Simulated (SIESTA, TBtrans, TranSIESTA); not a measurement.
# Sn chain with one bond drawn out by 0.3 Å: electron transport, first of a series, part 2 of 2

How does the conductance change along a series of junctions, the first being Sn chain with one bond drawn out by 0.3 Å? The current runs along the third cell vector; the first and last atoms are layers of the leads.

SIESTA 5.4.2, TranSIESTA 5.4.2 and TBtrans 5.4.2; PBEsol, numerical atomic orbitals (SZP), PseudoDojo norm-conserving files converted to PSML; Green functions with half-infinite leads (the session's first sound run).

So far, transmission at the Fermi level: step 4 (T(E) at 0 V, case stretch 0.3 Å) 2.81; step 6 (another cell, case stretch 0.7 Å) 2.06; step 8 (another cell, case stretch 1.2 Å) 1.00; step 10 (another cell, case stretch 1.8 Å) 0.298.

### 12. T(E) at 0 V, case stretch 2.5 Å

This step: PBEsol, numerical atomic orbitals (SZP), PseudoDojo norm-conserving files converted to PSML; open system by non-equilibrium Green functions (TBtrans 5.4.2).

Contents of TBT.fdf:

```
TS.Voltage 0 eV
%block TBT.k
  1 0 0 0.0
  0 1 0 0.0
  0 0 1 0.0
%endblock TBT.k
%block TBT.Contour.line
  from -2.0125 eV to 2.0125 eV
  delta 0.025 eV
  method mid-rule
%endblock TBT.Contour.line
TBT.T.Bulk true
TBT.DOS.Gf true
TBT.T.Eig 3
TBT.Elecs.Eta 0.0001 eV
TBT.DOS.A true
TBT.Current.Orb true
%include DEV.fdf
```

On the command line:

```sh
> OMP_NUM_THREADS=1 mpirun -n 2 tbtrans TBT.fdf > s4.tbt0.out
```

Run time: 1.4 s. Hardware: 2 MPI ranks of Arm Neoverse V2, shared host; peak memory 0.2 GiB.

One spin. The transmission by energy, zero at the Fermi level:

energy (eV), transmission and a bar from the least value:
```
   -2.000      0.010 
   -1.900      0.011 
   -1.800      0.012 #
   -1.700      0.013 #
   -1.600      0.014 #
   -1.500      0.015 ##
   -1.400      0.016 ##
   -1.300      0.018 ##
   -1.200      0.019 ###
   -1.100      0.020 ###
   -1.000      0.021 ####
   -0.900      0.023 ####
   -0.800      0.024 ####
   -0.700      0.026 #####
   -0.600      0.028 ######
   -0.500      0.032 #######
   -0.400      0.035 ########
   -0.300      0.040 #########
   -0.200      0.044 ###########
   -0.100      0.047 ############
    0.000      0.049 #############
    0.100      0.051 #############
    0.200      0.053 ##############
    0.300      0.054 ##############
    0.400      0.056 ###############
    0.500      0.058 ###############
    0.600      0.060 ################
    0.700      0.062 #################
    0.800      0.064 #################
    0.900      0.066 ##################
    1.000      0.069 ###################
    1.100      0.072 ####################
    1.200      0.075 #####################
    1.300      0.078 ######################
    1.400      0.081 #######################
    1.500      0.084 ########################
    1.600      0.088 #########################
    1.700      0.091 ##########################
    1.800      0.095 ###########################
    1.900      0.099 #############################
    2.000      0.103 ##############################
```

The conductance is 0.0491 G0, 0.018 times that of the case stretch 0.3 Å. The largest eigenchannels at the Fermi level pass 0.038, 0.0058 and 0.0058. The thermopower is negative, since T(E) rises through the Fermi level. By hand: Mott's formula S = −(π²k²T/3e) d ln T/dE has the factor 7.33 µV/K × eV at 300 K; T(−0.05 eV) = 0.04810 and T(+0.05 eV) = 0.05017 give a slope of 0.422 per eV and S ≈ -3.09 µV/K, against -3.14 from the full integral.

### 13. Self-consistent junction, 0 V, box 9 × 9 × 30.7 Å, case stretch 3.2 Å

This step: PBEsol, numerical atomic orbitals (SZP), PseudoDojo norm-conserving files converted to PSML; open system by non-equilibrium Green functions (TranSIESTA 5.4.2).

Changed here: stretch 3.2 Å.

Contents of DEV.fdf:

```
SystemLabel DEV
NumberOfAtoms 10
NumberOfSpecies 1
%block ChemicalSpeciesLabel
  1 50 Sn
%endblock ChemicalSpeciesLabel
LatticeConstant 1.0 Ang
%block LatticeVectors
  9.000000 0.000000 0.000000
  0.000000 9.000000 0.000000
  0.000000 0.000000 30.700000
%endblock LatticeVectors
AtomicCoordinatesFormat Ang
%block AtomicCoordinatesAndAtomicSpecies
  4.500000 4.500000 1.375000 1
  4.500000 4.500000 4.125000 1
  4.500000 4.500000 6.875000 1
  4.500000 4.500000 9.625000 1
  4.500000 4.500000 12.375000 1
  4.500000 4.500000 18.325000 1
  4.500000 4.500000 21.075000 1
  4.500000 4.500000 23.825000 1
  4.500000 4.500000 26.575000 1
  4.500000 4.500000 29.325000 1
%endblock AtomicCoordinatesAndAtomicSpecies
XC.Functional GGA
XC.Authors PBEsol
PAO.BasisSize SZP
PAO.EnergyShift 0.01 Ry
PAO.SplitNorm 0.15
Mesh.Cutoff 250 Ry
ElectronicTemperature 300 K
Spin non-polarized
MaxSCFIterations 200
SCF.MustConverge true
SCF.DM.Tolerance 0.002
SCF.H.Tolerance 0.03 eV
TS.SCF.DM.Tolerance 0.0001
TS.SCF.H.Tolerance 2.205e-04 Ry
SCF.Mixer.Method Pulay
SCF.Mixer.Weight 0.1
SCF.Mixer.History 10
WriteMullikenPop 1
%block kgrid.MonkhorstPack
  1 0 0 0.0
  0 1 0 0.0
  0 0 5 0.0
%endblock kgrid.MonkhorstPack
%block TS.Elecs
  Left
  Right
%endblock TS.Elecs
%block TS.Elec.Left
  HS ELEC.TSHS
  DM-init bulk
  chemical-potential Left
  semi-inf-direction -A3
  electrode-position 1
  bulk true
  Eta 0.0001 eV
  Out-of-core true
  tbt.Out-of-core false
%endblock TS.Elec.Left
%block TS.Elec.Right
  HS ELEC.TSHS
  DM-init bulk
  chemical-potential Right
  semi-inf-direction +A3
  electrode-position end -1
  bulk true
  Eta 0.0001 eV
  Out-of-core true
  tbt.Out-of-core false
%endblock TS.Elec.Right
%block TS.ChemPots
  Left
  Right
%endblock TS.ChemPots
%block TS.ChemPot.Left
  mu V/2
  contour.eq
    begin
      C-Left
      T-Left
    end
%endblock TS.ChemPot.Left
%block TS.Contour.C-Left
  part circle
  from -50.0 eV + V/2 to -10 kT + V/2
  points 25
  method g-legendre
%endblock TS.Contour.C-Left
%block TS.Contour.T-Left
  part tail
  from prev to inf
  points 10
  method g-fermi
%endblock TS.Contour.T-Left
%block TS.ChemPot.Right
  mu -V/2
  contour.eq
    begin
      C-Right
      T-Right
    end
%endblock TS.ChemPot.Right
%block TS.Contour.C-Right
  part circle
  from -50.0 eV - V/2 to -10 kT - V/2
  points 25
  method g-legendre
%endblock TS.Contour.C-Right
%block TS.Contour.T-Right
  part tail
  from prev to inf
  points 10
  method g-fermi
%endblock TS.Contour.T-Right
TS.Elecs.Neglect.Principal true
TS.Contours.Eq.Pole 2.5 eV
%block TS.Contours.nEq
  neq
%endblock TS.Contours.nEq
%block TS.Contour.nEq.neq
  part line
  from -|V|/2 - 5 kT to |V|/2 + 5 kT
  delta 0.02 eV
  method mid-rule
%endblock TS.Contour.nEq.neq
SaveElectrostaticPotential true
DM.UseSaveDM true
SolutionMethod transiesta
TS.Voltage 0 eV
TS.SCF.dQ.Converge false
TS.Contours.nEq.Eta 0.005 eV
```

On the command line:

```sh
> OMP_NUM_THREADS=1 mpirun -n 2 siesta DEV.fdf > s5.scf0.out
```

The job ended after 30 s (2 MPI ranks; peak memory 0.68 GiB).

The open region is not held to a fixed charge; it ends 0.039 electron under neutrality, which can shift levels.

### 14. T(E) at 0 V, box 9 × 9 × 30.7 Å, case stretch 3.2 Å

This step: PBEsol, numerical atomic orbitals (SZP), PseudoDojo norm-conserving files converted to PSML; open system by non-equilibrium Green functions (TBtrans 5.4.2).

TBT.fdf is that of step 12.

On the command line:

```sh
> OMP_NUM_THREADS=1 mpirun -n 2 tbtrans TBT.fdf > s5.tbt0.out
```

It took 1.4 s on 2 MPI ranks; peak memory 0.2 GiB.

One spin. Table of transmission by energy, zero at the Fermi level:

```tsv
energy (eV)	transmission
-2.000	8.5e-4
-1.800	0.00106
-1.600	0.00129
-1.400	0.00155
-1.200	0.00186
-1.000	0.00221
-0.800	0.00262
-0.600	0.00314
-0.400	0.00390
-0.200	0.00482
0.000	0.00567
0.200	0.00645
0.400	0.00729
0.600	0.00824
0.800	0.00934
1.000	0.0106
1.200	0.0120
1.400	0.0136
1.600	0.0154
1.800	0.0174
2.000	0.0197
```

The conductance is 0.00566 G0, 0.0020 times that of the case stretch 0.3 Å. The largest eigenchannels at the Fermi level pass 0.0049, 3.8e-4 and 3.8e-4. The thermopower is negative, since T(E) rises through the Fermi level. By hand: Mott's formula S = −(π²k²T/3e) d ln T/dE has the factor 7.33 µV/K × eV at 300 K; T(−0.05 eV) = 0.005466 and T(+0.05 eV) = 0.005863 give a slope of 0.702 per eV and S ≈ -5.14 µV/K, against -5.17 from the full integral.

### 15. The series together

Results by setting:

```tsv
case	conductance (G₀)	thermopower (μV/K)
stretch 0.3 Å	2.807	0.09616
stretch 0.7 Å	2.062	0.3540
stretch 1.2 Å	0.9987	0.09205
stretch 1.8 Å	0.2974	-1.268
stretch 2.5 Å	0.04914	-3.142
stretch 3.2 Å	0.005664	-5.166
```

The runs together. Transmission against energy, zero at the Fermi level:

```tsv
energy (eV)	stretch 0.3 Å	stretch 0.7 Å	stretch 1.2 Å	stretch 1.8 Å	stretch 2.5 Å	stretch 3.2 Å
-2.0000	0.949	0.708	0.324	0.0814	0.0104	8.5e-4
-1.7500	0.953	0.729	0.353	0.0947	0.0128	0.00111
-1.5000	0.955	0.745	0.379	0.108	0.0154	0.00142
-1.2500	0.958	0.760	0.403	0.121	0.0182	0.00178
-1.0000	0.960	0.772	0.426	0.135	0.0214	0.00221
-0.7500	1.64	0.876	0.460	0.151	0.0250	0.00273
-0.5000	2.65	1.57	0.656	0.194	0.0315	0.00349
-0.2500	2.79	2.00	0.925	0.264	0.0418	0.00459
-0.0750	2.81	2.07	0.997	0.293	0.0475	0.00536
-0.0500	2.81	2.07	1.000	0.295	0.0481	0.00547
0.0000	2.81	2.06	1.00	0.298	0.0492	0.00567
0.2500	2.79	2.00	0.962	0.301	0.0535	0.00665
0.5000	2.76	1.91	0.915	0.302	0.0577	0.00775
0.7500	2.73	1.84	0.888	0.309	0.0629	0.00905
1.0000	2.71	1.80	0.880	0.320	0.0691	0.0106
1.2500	2.70	1.79	0.887	0.334	0.0762	0.0124
1.5000	2.69	1.79	0.905	0.352	0.0843	0.0145
1.7500	2.69	1.81	0.931	0.372	0.0933	0.0169
2.0000	2.69	1.83	0.960	0.394	0.103	0.0197
```

### 16. Trend over the series

This step: conductance over a series of junctions (SIESTA post-processed).

The members are gathered to read the trend.

Table of conductance by stretch:

```tsv
stretch (Å)	conductance (G0 = 2e²/h, a cell)
0.30	2.81
0.70	2.06
1.20	0.999
1.80	0.297
2.50	0.0491
3.20	0.00566
```

Thermopower against stretch:

```tsv
stretch (Å)	thermopower (μV/K)
0.30	0.0962
0.70	0.354
1.20	0.0920
1.80	-1.27
2.50	-3.14
3.20	-5.17
```

### 17. What came out

```yaml
conductance_stretch_0p3_a: 2.81 G₀
conductance_stretch_3p2_a: 0.00566 G₀
```

What this shows: The conductance goes from 2.81 to 0.00566 G0 as the stretch goes from 0.3 to 3.2 Å, falling at every step. In the case stretch 0.3 Å the junction passes 94 % of what the lead's channels allow, close to ballistic. The geometry stands as built, unrelaxed; at zero bias the first case bears forces up to 0.90 eV/Å on atoms away from the electrode layers. The gap nears the reach of the confined orbitals, which cut the vacuum tails short, so tunnelling comes out too weak there. The leads are evenly spaced chains of single atoms, an idealisation: real ones can dimerise or buckle, and some carry moments. Of the session's 19 records, 5 are not shown: repeated electrode runs and relaxations, cycles of the same form as earlier ones, some side tests of settings, or summaries that rest on unsound runs.

[Logs are printed without paths, hosts, clocks, repeated set-up lines and the standing remarks that a program may print on its own settings, such as how far it seeks lower states.]

[Hosts, paths, dates, database ids (printed as entryN), source tags and the programs' standing remarks are cut or masked in the printed files.]
